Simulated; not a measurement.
# Mo2NO2 MXene monolayer in a perpendicular field, part 2 of 2

Aim: how the Mo2NO2 MXene monolayer screens a field along its normal, and what the field does to its bands. A positive field points along +c.

Plane-wave DFT, PBE-D3(BJ), built-in PAW.

So far. Step 2 (Relaxing the slab): The lattice constant a goes from 2.953 to 3.142 Å.

## (3) Single point, field 0

A sawtooth potential applies the field, turning back in the middle of the vacuum. With the dipole correction the typed value is the field outside the slab. The induced dipole is small, so the SCF threshold is tight.

The cell differs from the one that the last finished run ended in (c 40.192 → 22.167 Å).

Input file input.yaml:

```yaml
crystal:
  lattice:
    - [3.1422318549, 0.0, 0.0]
    - [-1.5711159275, 2.721252611, 0.0]
    - [0.0, 0.0, 22.1673166516]
  atoms:
    - { symbol: O, position: [0.3333333333, 0.6666666667, 0.4060031325] }
    - { symbol: Mo, position: [0.6666666667, 0.3333333333, 0.4529009695] }
    - { symbol: "N", position: [0.0, 0.0, 0.5] }
    - { symbol: Mo, position: [0.3333333333, 0.6666666667, 0.5470990305] }
    - { symbol: O, position: [0.6666666667, 0.3333333333, 0.5939968675] }
kpoints:
  mp_grid: { grid: [18, 18, 1] }
  band_path:
    path: [[0, 0, 0], [0.5, 0, 0], [0.33333333, 0.33333333, 0], [0, 0, 0]]
    npoints: 16
hamiltonian:
  xc: pbe
  dispersion: d3bj
scf:
  occupations: { method: fermi_dirac, width: 0.02585 }
  convergence: { dr2_threshold: 1.0e-10 }
efield:
  axis: 3
  dipole_correction: true
  ramp_position: 0.97
  ramp_width: 0.06
  amplitude: 0
output:
  dos: { projected: true, e_range: [-6, 5] }
  write_potential: true
  write_density: true
  volumetric_format: npy
  elf: true
```

On the command line:

```sh
$ dft run input.yaml --threads 2 --pin off --max-ram 3072MiB --backend cpu --events-out ev --progress --plain --runs-dir out
```

Numbers of over 12 decimals in the logs are rounded to 6 here.

The log of the run:

```text
[...]
Crystal: 5 atoms, lattice volume = 189.548 Å³
Basis set: ecut = 420 eV, 3675 PW (Γ)
Bands: 28, of which v1, the nominal top of the filled ones, is band 23 counted from 1 (22 counted from 0)
Symmetry: 6 space group operations
k-points: 37 of 324 (time reversal used)
[...]
SCF iter   1: F=—  HF=-11432.378172 eV  |F-HF|=—  |Δ(HF+E_count)|=         —  Δρ=6.84e-3  dr2=6.13e-2  ethr=1.77e-3  p=0.000 e·Å  D=1.11e-13 V/Å  ΔV_dip=-0.00 eV  dr2_dipole=1.41e-8  V_vac-E_F(+/−)=6.08/6.08 eV  ⟨swp⟩=11.1  Hψ=6502  notcnv=0
efield: sawtooth ramp at fractional position 0.9700 (set: `efield.ramp_position`, or a place that a band, a saddle search or an elastic batch's reference lends), width 0.0600; the density the first Hamiltonian is built on has a dipole p = 0.000 e·Å; the dipole correction subtracts the counter field D = 1.11e-13 V/Å, which shifts the + side's vacuum level by -0.00 eV against the − side's; the planar-averaged density in the ramp window peaks in size at 1.1e-5 e/Å³
[...]
SCF iter   2: F=—  HF=-11432.374984 eV  |F-HF|=—  |Δ(HF+E_count)|=   3.19e-3  Δρ=3.42e-3  dr2=1.63e-2  ethr=1.36e-4  p=-0.000 e·Å  D=-6.44e-6 V/Å  ΔV_dip=0.00 eV  dr2_dipole=1.73e-8  V_vac-E_F(+/−)=6.02/6.02 eV  ⟨swp⟩=3.5  Hψ=2754  notcnv=0  defer=37
[...]
SCF iter   9: F=-11432.370607 eV  HF=-11432.370607 eV  |F-HF|=4.57e-10  |Δ(HF+E_count)|=   5.71e-9  Δρ=2.40e-7  dr2=7.22e-11  ethr=1.00e-12  p=-0.000 e·Å  D=-2.07e-9 V/Å  ΔV_dip=0.00 eV  dr2_dipole=2.23e-15  V_vac-E_F(+/−)=6.10/6.10 eV  ⟨swp⟩=9.2  Hψ=4403  notcnv=0
SCF 1 converged in 9 iterations: F = -11432.370607 eV  dr2 = 7.22e-11
[...]
NSCF: frozen V_eff on 49 k-points
efield: sawtooth ramp at fractional position 0.9700 (kept from the solve that this one continues, or follows in the run), width 0.0600; the density the first Hamiltonian is built on has a dipole p = -0.000 e·Å; the dipole correction subtracts the counter field D = -2.07e-9 V/Å, which shifts the + side's vacuum level by +0.00 eV against the − side's; the planar-averaged density in the ramp window peaks in size at 9.2e-7 e/Å³
[...]
SCF converged after 9 iterations
Free energy (F): -11432.370607 eV
[...]
Internal energy: -11432.362776 eV  (E = F + TS)
E sigma→0 (E₀):  -11432.366691 eV
Entropy (-TS):   -0.007831 eV (-1.566 meV/atom)
Fermi energy:    0.097115 eV
Dipole field:    D = -0.000000 V/Å  (p = -0.000000 e·Å, saw-weighted, corrected)
Work function:   Φ+ = 6.0973 eV   Φ− = 6.0973 eV
Levels:          The Fermi level and band energies are counted from a zero that moves with the ramp; work functions are not
[...]
--- Band table (eV; the first three rows and the last of 37) ---
  k-point 0: bands = [... 19 lower, -2.9025, -2.3978, -2.3978, -0.2387, 0.8195, 0.8195, 1.6930, 2.6344, ... 1 higher]
  k-point 1: bands = [... 19 lower, -2.8260, -2.1123, -2.0917, -0.3358, 0.8440, 0.9357, 1.7066, 2.5778, ... 1 higher]
  k-point 2: bands = [... 19 lower, -2.7098, -1.8257, -1.6487, -0.4383, 0.9350, 1.1455, 1.7437, 2.4868, ... 1 higher]
  k-point 36: bands = [... 19 lower, -3.9676, -0.7513, -0.7513, -0.6077, 1.6406, 1.6406, 2.2657, 3.9261, ... 1 higher]
```

It took 5 s on 2 threads of AMD EPYC 9R45, shared host; peak memory 0.56 GiB; 9.8 s of CPU time.

Reading the cycles: dr2 is the Hartree energy of the density residual (eV), the measure of convergence; HF is the Harris–Foulkes estimate of the energy, which meets the free energy F at convergence.

Numbers from this step:

| Quantity | Value |
| --- | --- |
| energy at zero smearing | -11432.3667 eV |
| work function, upper face | 6.097 eV |
| dipole along the normal | -7.05e-8 e·Å |

Running mean over a fixed 2.5 Å (it still follows the layers) of the planar mean; the ramp of the sawtooth is left out. Table of electron's electrostatic potential energy less the Fermi level by z:

```csv
z (Å),electron's electrostatic potential energy less the Fermi level (eV)
3,6.10
4,6.10
5,6.10
6,6.09
7,5.91
8,2.19
9,-6.94
10,-13.9
11,-16.5
12,-14.5
13,-8.53
14,0.993
15,5.73
16,6.09
17,6.10
18,6.10
19,6.10
```

The density of states has structure finer than the step of the table below, so its rows give means over 0.25 eV, whole bins alone (the curve runs from -6 to 1.99 eV). Peaks (eV: height): -4.840: 8.57, -4.680: 9.58, -4.350: 14.3, -1.840: 10.1, 0.200: 10.8, 1.250: 13.2, 1.690: 14.8.

The density of states by energy, zero at the Fermi level; means over each step:

```csv
energy (eV),density of states (states/eV a cell)
-5.75,1.76
-5.50,2.87
-5.25,3.31
-5.00,2.21
-4.75,5.43
-4.50,4.17
-4.25,6.83
-4.00,3.91
-3.75,2.63
-3.50,1.60
-3.25,4.40
-3.00,0.859
-2.75,0.978
-2.50,0.0250
-2.25,0.220
-2.00,1.31
-1.75,4.49
-1.50,1.64
-1.25,1.25
-1.00,1.18
-0.75,2.98
-0.50,3.09
-0.25,2.76
0.00,2.84
0.25,2.34
0.50,0
0.75,0.532
1.00,1.07
1.25,8.35
1.50,6.65
1.75,6.35
```

Projected DOS per atom over height of the atomic layer and energy from the Fermi level. Layers: O Mo N Mo O from below.

Ten even steps from '0' (0.00 states/eV) to '9' (2.88 states/eV), each cell a mean:
```
05150
19191
06060
00000
00000
04140
04040
12021
01010
01010
23032
00000
00000
10001
40204
20002
41114
71117
52025
31013
21012
33033
```
Columns: height of the atomic layer (Å) from 9 to 13.2; rows upwards: energy from the Fermi level (eV) from -5.96 to 1.96.

Electronic bands along the path, in eV, zero at the Fermi level:

```csv
point,band 20,band 21,band 22,band 23,band 24,band 25,band 26,band 27
Γ,-3.00,-2.49,-2.49,-0.34,0.72,0.72,1.60,2.54
halfway,-3.28,-1.81,-0.93,-0.04,1.24,1.44,1.73,2.48
M,-3.14,-1.89,-0.16,0.06,1.12,1.28,1.57,3.17
halfway,-3.35,-1.47,-0.35,-0.29,1.24,1.52,1.83,3.19
K,-4.06,-0.85,-0.85,-0.70,1.54,1.54,2.17,3.83
halfway,-3.26,-1.78,-0.88,0.18,1.31,1.50,1.58,2.45
Γ,-3.00,-2.49,-2.49,-0.34,0.72,0.72,1.60,2.54
```

Valence density in the ca plane at fractional y = 0.333, with atoms of Mo and O within 0.2 Å of it. It is the smooth field of the valence electrons, not physical close to the nuclei.

Ten steps, logarithmic in the rise over the least value, from '0' (0.0 e/Å³) to '9' (6.9 e/Å³), each cell a mean:
```
00000000000000000001235776443345653100000000
00000000000000000001248998533357985200000000
00000000000000000001258999632358996310000000
00000000000000000001247998533357885200000000
00000000000000000001235665443444543100000000
00000000000000000012344334444554321000000000
00000000000000000012343334455554210000000000
00000000000000000012334444444444321000000000
```
Columns run along c (16.0 Å, from fractional 0.07 to 0.79 of the cell), rows up along a (3.1 Å). Atoms in or near the plane, at fractional coordinates: Mo at (0.45, 0.67), O at (0.59, 0.67).

Electrostatic potential energy in the ca plane at fractional y = 0.333, with atoms of Mo and O within 0.2 Å of it. With pseudopotentials it is smooth inside the atoms' cores, unlike the true potential.

Values in eV, 5 rows by 16 columns, each cell a mean:
```
  6   6   6   6   6   5  -2 -37 -20  -3 -12  -2   6   6   6   6
  6   6   6   6   6   5  -7 -50 -32  -1 -32 -17   6   6   6   6
  6   6   6   6   6   5  -2 -37 -20  -3 -13  -3   6   6   6   6
  6   6   6   6   6   6   2  -5  -4 -13  -7   4   6   6   6   6
  6   6   6   6   6   6   2  -4  -4 -13  -7   4   6   6   6   6
```
Columns run along c (16.0 Å, from fractional 0.12 to 0.84 of the cell; values clipped at the 3rd and 97th percentile), rows up along a (3.1 Å). Atoms in or near the plane, at fractional coordinates: Mo at (0.45, 0.67), O at (0.59, 0.67).

ELF in the ca plane at fractional y = 0.333, with atoms of Mo and O within 0.2 Å of it. It is the smooth field of the valence electrons, not physical close to the nuclei.

Ten even steps from '0' (0.00) to '9' (0.85), each cell a mean:
```
00000000000000000001213663232126887420000000
00000000000000000000137877421268899741000000
00000000000000000000158558521278489841000000
00000000000000000000127887321258899731000000
00000000000000000012222553232125786410000000
00000000000000000124553113442221221000000000
00000000000000000135664224642342000000000000
00000000000000000024542113442221232100000000
```
Columns run along c (16.0 Å, from fractional 0.07 to 0.79 of the cell), rows up along a (3.1 Å). Atoms in or near the plane, at fractional coordinates: Mo at (0.45, 0.67), O at (0.59, 0.67).

The work function of the upper face is 6.10 eV.

## (4) Single point, field 0.1 V/Å

input.yaml: that of step 3 with these lines changed.

```diff
@@ -27,5 +27,4 @@
   ramp_width: 0.06
-  amplitude: 0
+  amplitude: 0.1
 output:
-  dos: { projected: true, e_range: [-6, 5] }
   write_potential: true
@@ -33,2 +32 @@
   volumetric_format: npy
-  elf: true
```

The log of the run:

```text
[...]
Crystal: 5 atoms, lattice volume = 189.548 Å³
Basis set: ecut = 420 eV, 3675 PW (Γ)
Bands: 28, of which v1, the nominal top of the filled ones, is band 23 counted from 1 (22 counted from 0)
Symmetry: 6 space group operations
k-points: 37 of 324 (time reversal used)
[...]
k-point 0: bands = [... 19 lower, -2.9026, -2.3980, -2.3980, -0.2390, 0.8193, 0.8193, 1.6927, 2.6342, ... 1 higher]
  k-point 1: bands = [... 19 lower, -2.8262, -2.1125, -2.0919, -0.3360, 0.8438, 0.9355, 1.7064, 2.5775, ... 1 higher]
  k-point 2: bands = [... 19 lower, -2.7099, -1.8259, -1.6489, -0.4385, 0.9348, 1.1452, 1.7434, 2.4865, ... 1 higher]
  k-point 36: bands = [... 19 lower, -3.9598, -0.7527, -0.7504, -0.6079, 1.6393, 1.6414, 2.2654, 3.9259, ... 1 higher]
[key lines of the parts left out:]
SCF converged after 14 iterations
Free energy (F): -11432.371831 eV
Fermi energy:    0.096878 eV
Dipole field:    D = 0.023381 V/Å  (p = 0.024492 e·Å, saw-weighted, corrected)
```

Elapsed: 5.7 s, on 2 threads; peak memory 0.55 GiB; 11 s of CPU time.

The dipole is 0.0245 e·Å.

## (5) Single point, field -0.1 V/Å

input.yaml: that of step 4 with these lines changed.

```diff
@@ -27,3 +27,3 @@
   ramp_width: 0.06
-  amplitude: 0.1
+  amplitude: -0.1
 output:
```

The log of the run:

```text
[...]
Crystal: 5 atoms, lattice volume = 189.548 Å³
Basis set: ecut = 420 eV, 3675 PW (Γ)
Bands: 28, of which v1, the nominal top of the filled ones, is band 23 counted from 1 (22 counted from 0)
Symmetry: 6 space group operations
k-points: 37 of 324 (time reversal used)
[...]
k-point 0: bands = [... 19 lower, -2.9026, -2.3980, -2.3980, -0.2390, 0.8193, 0.8193, 1.6927, 2.6342, ... 1 higher]
  k-point 1: bands = [... 19 lower, -2.8262, -2.1125, -2.0919, -0.3360, 0.8438, 0.9355, 1.7064, 2.5775, ... 1 higher]
  k-point 2: bands = [... 19 lower, -2.7099, -1.8259, -1.6489, -0.4385, 0.9348, 1.1452, 1.7434, 2.4865, ... 1 higher]
  k-point 36: bands = [... 19 lower, -3.9598, -0.7527, -0.7504, -0.6079, 1.6393, 1.6414, 2.2654, 3.9259, ... 1 higher]
[key lines of the parts left out:]
SCF converged after 14 iterations
Free energy (F): -11432.371831 eV
Fermi energy:    0.096878 eV
Dipole field:    D = -0.023381 V/Å  (p = -0.024491 e·Å, saw-weighted, corrected)
```

It took 5.7 s on 2 threads; peak memory 0.55 GiB.

The dipole is -0.0245 e·Å.

## (6) Response, atoms held

This step: plane-wave DFT, PBE-D3(BJ), built-in PAW; response to a field along the normal, atoms held.

The dipoles give the slope, and the difference of two potentials shows where the field is screened.

Numbers from this step:

| Property | Result |
| --- | --- |
| equivalent conductor thickness p/(ε₀AE) | 5.183 Å |
| distance between the outer atoms | 4.167 Å |

Dipole of the cell against applied field:

```csv
applied field (V/Å),dipole of the cell (e·Å)
-0.1000,-0.0245
0.0000,-7.1e-8
0.1000,0.0245
```

Local field over the applied field, running mean. From the potentials at -0.1 and 0.1 V/Å; running mean over 2.5 Å. The local field over applied field by z:

```csv
z (Å),local field over applied field
4.5,1.000
5.0,0.999
5.5,0.998
6.0,0.993
6.5,0.976
7.0,0.926
7.5,0.820
8.0,0.670
8.5,0.493
9.0,0.319
9.5,0.172
10.0,0.0763
10.5,0.0292
11.0,0.0186
11.5,0.0230
12.0,0.0557
12.5,0.134
13.0,0.265
13.5,0.434
14.0,0.612
14.5,0.774
15.0,0.897
15.5,0.964
16.0,0.989
16.5,0.997
17.0,0.999
17.5,1.000
18.0,1.000
```

The induced electron density oscillates, so the rows of the table below give means over windows of 0.5 Å about each position, cut where the curve ends. Its maxima inside the range that stand out by 2 % of the span (Å: e/Å³ per V/Å): 8.42: 0.00366, 9.16: 0.00227, 10.05: 6.0e-4, 10.64: 4.3e-4, 11.82: -1.9e-4, 12.41: -9.5e-5, 13.30: -0.00182. Its minima: 8.87: 0.00182, 9.75: 9.5e-5, 10.34: 1.9e-4, 11.53: -4.3e-4, 12.12: -6.0e-4, 13.00: -0.00227, 13.74: -0.00366.

Electrons, planar mean, per unit field. The induced electron density by z; means over each step:

```csv
z (Å),induced electron density (e/Å³ per V/Å)
4.5,5.0e-7
5.0,2.0e-6
5.5,7.5e-6
6.0,2.9e-5
6.5,1.0e-4
7.0,3.5e-4
7.5,0.00108
8.0,0.00260
8.5,0.00322
9.0,0.00205
9.5,8.9e-4
10.0,4.1e-4
10.5,3.2e-4
11.0,1.1e-4
11.5,-3.4e-4
12.0,-4.0e-4
12.5,-4.3e-4
13.0,-0.00192
13.5,-0.00272
14.0,-0.00313
14.5,-0.00151
15.0,-5.2e-4
15.5,-1.6e-4
16.0,-4.5e-5
16.5,-1.2e-5
17.0,-3.1e-6
17.5,-7.9e-7
18.0,-2.4e-7
```

By hand: between -0.1 and 0.1 V/Å the dipole changes by 0.04898 e·Å, a slope of 0.2449 e·Å²/V. A perfect conductor of thickness t has p = ε₀AEt, so t = 180.95 × 0.2449 / 8.551 = 5.18 Å (e/ε₀ = 180.95 V·Å, A in Å²).

The induced dipole is that of a conductor 5.18 Å thick.

## (7) Summary of results

| Quantity | Value |
| --- | --- |
| gap without field | none |
| work function, upper face | 6.10 eV |
| equivalent conductor thickness, atoms held | 5.18 Å |

The induced dipole equals that of a perfect conductor 5.18 Å thick, while the outer atoms lie 4.17 Å apart. There is no gap over 0.03 eV, with or without the field. The first relaxation ran with spin and lost its moment, and the later runs have none; other magnetic states were not tried. Spin-orbit coupling is left out, which matters for the bands of elements this heavy. The MXene's terminations sit over the metal atoms of its far layer; the site over carbon or nitrogen, which some compounds prefer, was not run.

[Logs are printed without paths, hosts, clocks, repeated set-up lines and the standing remarks that a program may print on its own settings, such as how far it seeks lower states.]

[Hosts, paths, dates, database ids (printed as entryN), source tags and the programs' standing remarks are cut or masked in the printed files.]

[Maps of the electrostatic potential energy from the program leave out the sawtooth potential of an applied field or a dipole correction, so their vacuum need not be flat; planar profiles and work functions include it.]

[The density of states shown here was stored with 400 of the rows of the run's finer table, so its peaks can read low, often by over a quarter, or be missed, and its means over a window can be off by a tenth or more.]
